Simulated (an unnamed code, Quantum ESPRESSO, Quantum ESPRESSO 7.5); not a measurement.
# Evanescent states of NaF, rock salt type, lattice constant set to 4.606 Å

Wanted: the complex band structure of NaF, rock salt type, lattice constant set to 4.606 Å, as for a tunnel barrier.

Calculated with Quantum ESPRESSO 7.5; plane-wave DFT, LDA, GBRV ultrasoft pseudopotentials (cross-check by the unnamed code with PAW datasets).

Most raw output is cut from this account.

The structure was built from a prototype and need not be the compound's stable phase.

## Step 1: Starting point

It takes space group Fm-3m (No. 225, cubic). The conventional cell has a = 4.606 Å, b = 4.606 Å, c = 4.606 Å, α = 90.00°, β = 90.00°, γ = 90.00°. Nearest to Na lie 6 F at 2.30 Å. Nearest to F lie 6 Na at 2.30 Å. Farther neighbours and most contacts between anions are not listed.

## Step 2: Ground state

pwcond needs a cell whose third axis lies along the current and stands perpendicular to the other two.

The input, scf.in:

```
&control
  prefix = 'scf'
  outdir = './out'
  pseudo_dir = './pseudo'
  calculation = 'scf'
  tprnfor = .true.
/
&system
  ibrav = 0
  nat = 4
  ntyp = 2
  ecutwfc = 40
  ecutrho = 200
  occupations = 'fixed'
  nbnd = 20
/
&electrons
  conv_thr = 1e-09
  mixing_beta = 0.6
  electron_maxstep = 120
/
ATOMIC_SPECIES
  Na  22.9898  na_lda_v1.5.uspp.F.UPF
  F   18.9984  f_lda_v1.4.uspp.F.UPF
CELL_PARAMETERS angstrom
  3.25693383414524 0.00000000000000 0.00000000000000
  0.00000000000000 3.25693383414524 0.00000000000000
  0.00000000000000 0.00000000000000 4.60600000000000
ATOMIC_POSITIONS crystal
  Na  0.000000000000 0.000000000000 0.000000000000
  F   0.500000000000 0.500000000000 0.000000000000
  Na  0.500000000000 0.500000000000 0.500000000000
  F   0.000000000000 0.000000000000 0.500000000000
K_POINTS automatic
  8 8 6 0 0 0
```

The run is started by

```bash
OMP_NUM_THREADS=1 mpirun -n 2 pw.x -nk 2 -in scf.in > scf.out
```

This step gave:

```
free energy                          : -3916.5443 eV
valence top, on the run's zero       : 0.4863 eV
conduction bottom, on the run's zero : 6.524 eV
gap by band count                    : 6.037 eV
```

The run needed 9 iterations to bring the estimated error under 1e-09 Ry.

## Step 3: Complex bands with pwcond.x

ikind = 0 solves one period of the crystal for all kz, real and complex, at each energy and k across. ewind and epsproj trim the two-dimensional plane-wave basis; nz1 sets the subslabs.

The input, cbs.in:

```
&inputcond
  outdir = './out'
  prefixl = 'scf'
  band_file = 'cbs'
  ikind = 0
  ewind = 4.0
  epsproj = 1e-05
  nz1 = 7
  energy0 = 8.96
  denergy = -0.28
/
4
  0.00000000 0.00000000 1.00000000
  0.50000000 0.00000000 1.00000000
  0.50000000 0.50000000 1.00000000
  0.25000000 0.00000000 1.00000000
40
```

The run is started by

```bash
OMP_NUM_THREADS=1 mpirun -n 2 pwcond.x -in cbs.in > cbs.out
```

Numbers from this step:

| Item | Value |
| --- | --- |
| peak of the smallest κ at the zone centre | 0.506 Å⁻¹ |
| energy of the peak at the zone centre | 2.52 eV |
| peak of the smallest κ at (1/4, 0) | 0.846 Å⁻¹ |

K across = (0, 0) in the cell's reciprocal vectors; values within 0.0025 1/Å of each other count once, columns are sorted by size at each energy, a dash where no further value was kept. Table of Im kz of the slowest decaying states by energy, zero at the highest filled level of the SCF mesh:

```csv
energy (eV),decay 1 (Å⁻¹),decay 2 (Å⁻¹),decay 3 (Å⁻¹)
-1.96,0.661,1.58,1.97
-1.68,0.576,1.49,1.58
-1.12,0.714,1.05,1.77
-0.84,0.791,0.83,1.81
-0.56,0.487,0.84,1.83
0.00,0.905,1.84,1.88
0.28,0.252,0.588,0.927
0.56,0.338,0.765,0.946
1.12,0.432,0.953,0.976
1.40,0.46,0.987,1.01
1.68,0.479,0.997,1.06
2.24,0.502,1.01,1.12
2.52,0.506,1.02,1.15
2.80,0.506,1.02,1.17
3.36,0.494,1.03,1.20
3.64,0.482,1.03,1.22
4.20,0.446,1.04,1.24
4.48,0.421,1.04,1.24
4.76,0.391,1.04,1.25
5.32,0.306,1.04,1.26
5.60,0.244,1.04,1.26
5.88,0.15,1.03,1.26
6.44,1.03,1.26,1.30
6.72,1.03,1.26,1.28
7.00,1.02,1.25,1.26
7.56,1.02,1.19,1.25
7.84,1.01,1.16,1.25
8.12,1.01,1.12,1.25
8.68,0.997,1.06,1.24
8.96,0.992,1.02,1.23
```

K across = (0, 0) in the cell's reciprocal vectors. Table of Re kz of states that move upwards by energy, zero at the highest filled level of the SCF mesh:

```csv
energy (eV),channel 1 (Å⁻¹),channel 2 (Å⁻¹),channel 3 (Å⁻¹)
-1.96,-,-,-
-1.68,-,-,-
-1.12,0.570,-,-
-0.84,-0.595,-,-
-0.56,-0.440,-,-
0.00,-0.0216,-0.0213,-0.0186
0.28,-,-,-
0.56,-,-,-
1.12,-,-,-
1.40,-,-,-
1.68,-,-,-
2.24,-,-,-
2.52,-,-,-
2.80,-,-,-
3.36,-,-,-
3.64,-,-,-
4.20,-,-,-
4.48,-,-,-
4.76,-,-,-
5.32,-,-,-
5.60,-,-,-
5.88,-,-,-
6.44,0.246,-,-
6.72,0.326,-,-
7.00,0.394,-,-
7.56,0.511,-,-
7.84,0.564,-,-
8.12,0.614,-,-
8.68,-0.654,-,-
8.96,-0.608,-,-
```

K across = (1/2, 0) in the cell's reciprocal vectors; values within 0.0025 1/Å of each other count once, columns are sorted by size at each energy, a dash where no further value was kept. Table of Im kz of the slowest decaying states by energy, zero at the highest filled level of the SCF mesh:

```csv
energy (eV),decay 1 (Å⁻¹),decay 2 (Å⁻¹),decay 3 (Å⁻¹)
-1.96,0.36,1.56,1.82
-1.68,1.51,1.81,2.08
-1.40,1.46,1.81,2.04
-1.12,0.185,1.39,1.81
-0.84,0.215,1.30,1.80
-0.56,1.14,1.80,1.90
-0.28,1.80,1.85,-
0.00,0.461,1.12,-
0.28,0.637,1.27,1.73
0.56,0.77,1.35,1.67
1.12,0.982,1.45,1.52
1.40,1.07,1.44,1.49
1.68,1.15,1.37,1.51
1.96,1.21,1.31,1.53
2.24,1.25,1.26,1.55
2.52,1.23,1.28,1.57
2.80,1.20,1.3,1.59
3.08,1.18,1.31,1.60
3.36,1.16,1.32,1.61
3.64,1.15,1.32,1.62
3.92,1.14,1.31,1.63
4.20,1.12,1.31,1.64
4.48,1.11,1.30,1.65
4.76,1.10,1.30,1.65
5.04,1.09,1.29,1.66
5.32,1.08,1.28,1.67
5.60,1.07,1.27,1.67
5.88,1.06,1.26,1.68
6.44,1.03,1.24,1.69
6.72,1.02,1.23,1.70
7.00,1.00,1.22,1.71
7.28,0.983,1.21,1.71
7.56,0.961,1.2,1.72
7.84,0.936,1.20,1.69
8.12,0.906,1.19,1.67
8.40,0.869,1.20,1.64
8.68,0.824,1.21,-
8.96,0.768,1.23,1.55
```

K across = (1/2, 1/2) in the cell's reciprocal vectors; values within 0.0025 1/Å of each other count once, columns are sorted by size at each energy, a dash where no further value was kept. The Im kz of the slowest decaying states by energy, zero at the highest filled level of the SCF mesh:

```csv
energy (eV),decay 1 (Å⁻¹),decay 2 (Å⁻¹),decay 3 (Å⁻¹)
-1.96,0.711,0.769,2.32
-1.40,0.175,0.653,2.35
-0.84,0.419,2.34,2.45
-0.28,0.311,0.348,2.33
0.00,0.495,0.515,2.32
0.56,0.662,0.682,2.31
1.12,0.74,0.788,2.29
1.68,0.789,0.857,2.27
2.24,0.823,0.905,2.25
2.80,0.846,0.939,2.23
3.36,0.861,0.963,2.21
3.64,0.867,0.973,2.20
4.20,0.874,0.986,2.17
4.76,0.876,0.994,2.14
5.32,0.874,0.998,2.11
5.88,0.868,0.998,2.07
6.44,0.858,0.994,2.04
7.00,0.844,0.988,2.01
7.28,0.836,0.984,1.99
7.84,0.816,0.973,1.96
8.40,0.792,0.96,1.93
8.96,0.764,0.944,1.90
```

K across = (1/4, 0) in the cell's reciprocal vectors; values within 0.0025 1/Å of each other count once, columns are sorted by size at each energy, a dash where no further value was kept. Table of Im kz of the slowest decaying states by energy, zero at the highest filled level of the SCF mesh:

```csv
energy (eV),decay 1 (Å⁻¹),decay 2 (Å⁻¹),decay 3 (Å⁻¹)
-1.96,0.532,1.57,1.74
-1.40,0.135,1.47,1.59
-0.84,1.03,1.33,1.59
-0.28,0.233,1.18,1.70
0.00,0.338,0.424,1.14
0.56,0.638,0.905,1.09
1.12,0.769,1.07,1.82
1.68,0.846,1.07,1.17
2.24,0.771,1.02,1.07
2.80,0.752,1.07,1.10
3.36,0.732,1.07,1.15
3.64,0.72,1.07,1.17
4.20,0.689,1.07,1.21
4.76,0.649,1.06,1.24
5.32,0.596,1.06,1.26
5.88,0.525,1.05,1.28
6.44,0.43,1.04,1.29
7.00,0.286,1.03,1.31
7.28,0.161,1.03,1.33
7.84,1.01,1.35,1.37
8.40,0.996,1.31,1.33
8.96,0.976,1.23,1.32
```

## Step 4: Complex band structure, with nz1 = 1

A sensitivity test on the input.

cbs.w.in is the input of step 3 with these lines changed:

```diff
@@ -3,3 +3,3 @@
   prefixl = 'scf'
-  band_file = 'cbs'
+  band_file = 'cbs.w'
   ikind = 0
@@ -7,3 +7,3 @@
   epsproj = 1e-05
-  nz1 = 7
+  nz1 = 1
   energy0 = 8.96
```

The run is started by

```bash
OMP_NUM_THREADS=1 mpirun -n 2 pwcond.x -in cbs.w.in > cbs.w.out
```

The changed values were drawn from a wide range, not chosen for quality; the comparison shows what they did here together.

Beside the run it was changed from:

```csv
quantity,this run,unchanged run,difference
peak of the smallest κ at the zone centre (Å⁻¹),0.491,0.506,-0.015
```

The physical values in this table move by up to 3 %.

## Step 5: The same in the unnamed code

As a check, the same structure is run in the unnamed code.

Level of this step: plane-wave DFT, LDA, unnamed-code PAW (unnamed code).

The input, input.yaml:

```yaml
crystal:
  lattice:
    - [3.2569338341, 0.0, 0.0]
    - [0.0, 3.2569338341, 0.0]
    - [0.0, 0.0, 4.606]
  atoms:
    - { symbol: Na, position: [0.0, 0.0, 0.0] }
    - { symbol: F, position: [0.5, 0.5, 0.0] }
    - { symbol: Na, position: [0.5, 0.5, 0.5] }
    - { symbol: F, position: [0.0, 0.0, 0.5] }
kpoints:
  mp_grid: { grid: [8, 8, 6] }
hamiltonian:
  xc: lda
scf:
  occupations: { method: fixed }
  convergence: { dr2_threshold: 1.0e-09 }
output:
  transmission:
    leads: [[0, 0]]
    kpoints: [[0, 0], [0.5, 0], [0.5, 0.5], [0.25, 0]]
    e_range: [-1.96, 8.96]
    de: 0.28
```

The run is started by

```bash
dft run input.yaml --threads 2 --pin off --max-ram 4096MiB --backend cpu --events-out ev --progress --plain --runs-dir out
```

The job ended after 19 s (2 threads; peak memory 0.31 GiB).

Read from the output:

- free energy: -4526.1464 eV
- gap by band count: 6.075 eV
- symmetry operations: 32
- slowest decay at the grid energy nearest mid-gap: 0.5051 Å⁻¹
- peak of the smallest κ at the zone centre: 0.5090 Å⁻¹
- peak of the smallest κ at (1/4, 0): 0.8511 Å⁻¹
- valence top, on the run's zero: 0.7094 eV

K across = (0, 0) in the cell's reciprocal vectors; values within 0.0025 1/Å of each other count once, columns are sorted by size at each energy, a dash where no further value was kept. The Im kz of the slowest decaying states by energy, zero at the highest filled level of the SCF mesh:

```csv
energy (eV),decay 1 (Å⁻¹),decay 2 (Å⁻¹),decay 3 (Å⁻¹)
-1.96,0.668,-,-
-1.40,0.410,1.23,-
-0.84,0.794,0.832,-
-0.28,0.880,-,-
0.00,0.00924,0.0139,0.908
0.56,0.341,0.772,0.950
1.12,0.435,0.961,0.980
1.68,0.483,1.00,1.07
2.24,0.505,1.02,1.14
2.80,0.509,1.03,1.18
3.36,0.497,1.04,1.22
3.64,0.486,1.04,1.23
4.20,0.451,1.04,1.25
4.76,0.396,1.04,1.26
5.32,0.314,1.04,1.27
5.88,0.166,1.04,1.27
6.44,1.04,1.28,1.31
7.00,1.03,1.26,1.27
7.28,1.03,1.23,1.27
7.84,1.02,1.16,1.27
8.40,1.01,1.10,1.26
8.96,0.998,1.03,1.25
```

K across = (0, 0) in the cell's reciprocal vectors. Table of Re kz of states that move upwards by energy, zero at the highest filled level of the SCF mesh:

```csv
energy (eV),channel 1 (Å⁻¹),channel 2 = channel 3 (Å⁻¹)
-1.96,-,-
-1.68,-,-
-1.12,0.561,-
-0.84,-0.599,-
-0.56,-0.443,-
0.00,-,-
0.28,-,-
0.56,-,-
1.12,-,-
1.40,-,-
1.68,-,-
2.24,-,-
2.52,-,-
2.80,-,-
3.36,-,-
3.64,-,-
4.20,-,-
4.48,-,-
4.76,-,-
5.32,-,-
5.60,-,-
5.88,-,-
6.44,0.235,-
6.72,0.318,-
7.00,0.387,-
7.56,0.505,-
7.84,0.558,-
8.12,0.609,-
8.68,-0.658,-
8.96,-0.612,-
```

K across = (1/2, 0) in the cell's reciprocal vectors; values within 0.0025 1/Å of each other count once, columns are sorted by size at each energy, a dash where no further value was kept. Table of Im kz of the slowest decaying states by energy, zero at the highest filled level of the SCF mesh:

```csv
energy (eV),decay 1 (Å⁻¹),decay 2 (Å⁻¹),decay 3 (Å⁻¹)
-1.96,0.370,-,-
-1.68,-,-,-
-1.12,0.180,1.42,-
-0.84,0.215,1.33,-
-0.56,1.17,-,-
0.00,0.455,1.15,-
0.28,0.631,1.30,-
0.56,0.763,1.38,-
1.12,0.970,1.48,1.49
1.40,1.05,1.42,-
1.68,1.13,1.36,-
2.24,1.23,1.26,-
2.52,1.23,1.26,-
2.80,1.20,1.28,-
3.36,1.17,1.29,-
3.64,1.15,1.30,-
4.20,1.13,1.29,-
4.48,1.12,1.29,-
4.76,1.11,1.28,-
5.32,1.09,1.27,-
5.60,1.07,1.26,-
5.88,1.06,1.25,-
6.44,1.04,1.22,-
6.72,1.02,1.21,-
7.00,1.00,1.20,-
7.56,0.962,1.19,-
7.84,0.937,1.18,-
8.12,0.907,1.18,-
8.68,0.826,1.18,-
8.96,0.771,1.20,-
```

K across = (1/2, 1/2) in the cell's reciprocal vectors; values within 0.0025 1/Å of each other count once, columns are sorted by size at each energy, a dash where no further value was kept. The Im kz of the slowest decaying states by energy, zero at the highest filled level of the SCF mesh:

```csv
energy (eV),decay 1 (Å⁻¹),decay 2 (Å⁻¹)
-1.96,0.718,0.775
-1.68,0.538,0.724
-1.40,0.206,0.659
-1.12,0.571,-
-0.84,0.427,-
-0.56,-,-
-0.28,0.308,0.348
0.00,0.496,0.518
0.28,0.607,-
0.56,0.666,0.685
1.12,0.744,0.792
1.40,0.771,0.831
1.68,0.793,0.862
1.96,0.811,0.889
2.24,0.827,0.911
2.52,0.839,0.930
2.80,0.850,0.946
3.08,0.858,0.959
3.36,0.865,0.970
3.64,0.871,0.980
3.92,0.875,0.987
4.20,0.877,0.993
4.48,0.879,0.998
4.76,0.880,1.00
5.04,0.879,1.00
5.32,0.877,1.01
5.60,0.875,1.01
5.88,0.871,1.01
6.44,0.861,1.00
6.72,0.855,1.00
7.00,0.847,0.997
7.28,0.839,0.993
7.56,0.830,0.988
7.84,0.819,0.983
8.12,0.808,0.976
8.40,0.795,0.970
8.68,0.782,0.962
8.96,0.767,0.955
```

K across = (1/4, 0) in the cell's reciprocal vectors; values within 0.0025 1/Å of each other count once, columns are sorted by size at each energy, a dash where no further value was kept. Table of Im kz of the slowest decaying states by energy, zero at the highest filled level of the SCF mesh:

```csv
energy (eV),decay 1 (Å⁻¹),decay 2 (Å⁻¹),decay 3 (Å⁻¹)
-1.96,0.538,-,-
-1.40,0.157,1.50,-
-0.84,1.02,1.33,-
-0.28,0.231,1.18,-
0.00,0.336,0.422,1.14
0.56,0.640,0.913,1.09
1.12,0.773,1.08,1.08
1.68,0.851,1.07,1.18
2.24,0.775,1.03,1.07
2.80,0.755,1.07,1.11
3.36,0.735,1.07,1.16
3.64,0.723,1.07,1.19
4.20,0.693,1.07,1.22
4.76,0.653,1.07,1.25
5.32,0.600,1.06,1.28
5.88,0.530,1.06,1.30
6.44,0.437,1.05,1.32
7.00,0.297,1.04,1.35
7.28,0.180,1.03,1.37
7.84,1.02,1.36,1.39
8.40,1.00,1.32,1.35
8.96,0.981,1.24,1.34
```

## Step 6: Worked from the printed numbers

T falls as exp(−2κd). With κ = 0.503 1/Å, 10 Å of barrier pass exp(−2 × 0.503 × 10) = 4.3e-5 of that channel, interfaces aside.

## Step 7: Summary of results

| Quantity | Value |
| --- | --- |
| gap on the SCF mesh | 6.04 eV |
| smallest κ at mid-gap among the four k points, at the zone centre | 0.503 Å⁻¹ |
| peak of the smallest κ in the stop band at the zone centre | 0.506 Å⁻¹ |
| peak of the smallest κ in the stop band at (1/4, 0) | 0.846 Å⁻¹ |
| energy of the peak at the zone centre, over the highest filled level | 2.52 eV |
| peak at the zone centre by the unnamed code | 0.509 Å⁻¹ |

With a gap of 6.04 eV on the mesh, the smallest κ at mid-gap among the four k points, at the zone centre is 0.503 Å⁻¹ (LDA, GBRV ultrasoft). For a barrier with the Fermi level at mid-gap the slowest state found, at the zone centre, loses a factor of ten in probability every 2.3 Å or so. Stop bands away from the zone centre are mostly wider than the gap, so their peaks can lie above the conduction bottom. At the zone centre pwcond's peak is 0.506 and the unnamed code's 0.509 1/Å, 1 % apart. The cell is the a/√2 one, turned by 45°, with two primitive cells, so X along [001] folds onto kz = 0. A semilocal gap is too small, often by a third to a half and by more in narrow-gap crystals, so real barriers decay faster.

[Logs are printed without paths, hosts, clocks, repeated set-up lines and the standing remarks that a program may print on its own settings, such as how far it seeks lower states.]

[Hosts, paths, dates, database ids (printed as entryN), source tags and the programs' standing remarks are cut or masked in the printed files.]

[Maps of the electrostatic potential energy from the unnamed code leave out the sawtooth potential of an applied field or a dipole correction, so their vacuum need not be flat; planar profiles and work functions include it.]
